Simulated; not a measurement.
# Gate voltage at the highest density: 1T-NiTe2 monolayer

A layer charged from two gates alike needs a voltage that grows with the carrier density; the slope is e over the total capacitance.

How it was computed: unnamed code, plane waves with PAW datasets (the program's set soft_2), PBE-D3(BJ); isolated slab, charged sheets 5 Å from the outer atoms behind model barriers, atoms held, Fermi-Dirac smearing of 0.02585 eV. The voltage is that of the gates (their mean) against the layer's Fermi level, from the uncharged case, which has no gap over 0.05 eV.

```
  run  added electrons (10¹³ per cm²)  gate voltage (V)
run 1                            1.00              0.33
run 2                            3.00              0.98
run 3                            6.00              1.95
run 4                           10.00                 ?
```

**Question.** What value belongs in the row marked “?”, and how far can the other rows tell?

A least-squares line through the 3 rows shown has slope 0.3239 and intercept 0.0070; no row lies more than 0.01 V off it. The capacitance is 1.602/0.3239 = 4.95 µF/cm², against 3.54 µF/cm² for plates 5 Å apart in vacuum on both sides; it is the larger, as where the added charge has its centre outside the outer atoms (not examined here). At 10.00 it gives 0.3239 × 10.00 + 0.0070 = 3.25 V, beyond the rows fitted. Rounding and scatter of the rows alone allow about ±0.013 V there.

The run itself gives 3.22 V: a miss of −0.03 V, or 0.9 % of the value. The capacitance rises a little towards the highest density.

Caveats: The gates are model sheets, not atoms, and low densities sample few k-points. Spin-orbit coupling is left out, which changes the bands of elements this heavy.

Wall times in the study that this comes from, which may hold more runs than are used here (PBE-D3(BJ), NiTe2, 3 atoms, cutoff 420 eV), all on 4 threads of Arm Neoverse N1, shared host:

| run | charge | k-mesh | wall time |
| --- | --- | --- | --- |
| cell relaxation | 0 | 12×12×1 | 85 s |
| SCF, bands and DOS | 0 | 42×42×1 | 2.3 min |
| SCF | -0.011662 | 42×42×1 | 2.4 min |
| SCF | -0.034984 | 42×42×1 | 2.4 min |
| SCF | -0.069966 | 42×42×1 | 2.4 min |
| SCF | -0.116612 | 42×42×1 | 2.4 min |
| SCF | +0.011662 | 42×42×1 | 2.3 min |
| SCF | +0.034984 | 42×42×1 | 2.5 min |
| SCF, bands and DOS | +0.069966 | 42×42×1 | 2.6 min |
| SCF, bands and DOS | +0.116612 | 42×42×1 | 2.9 min |

[Logs are printed without paths, hosts, clocks, repeated set-up lines and the standing remarks that a program may print on its own settings, such as how far it seeks lower states.]
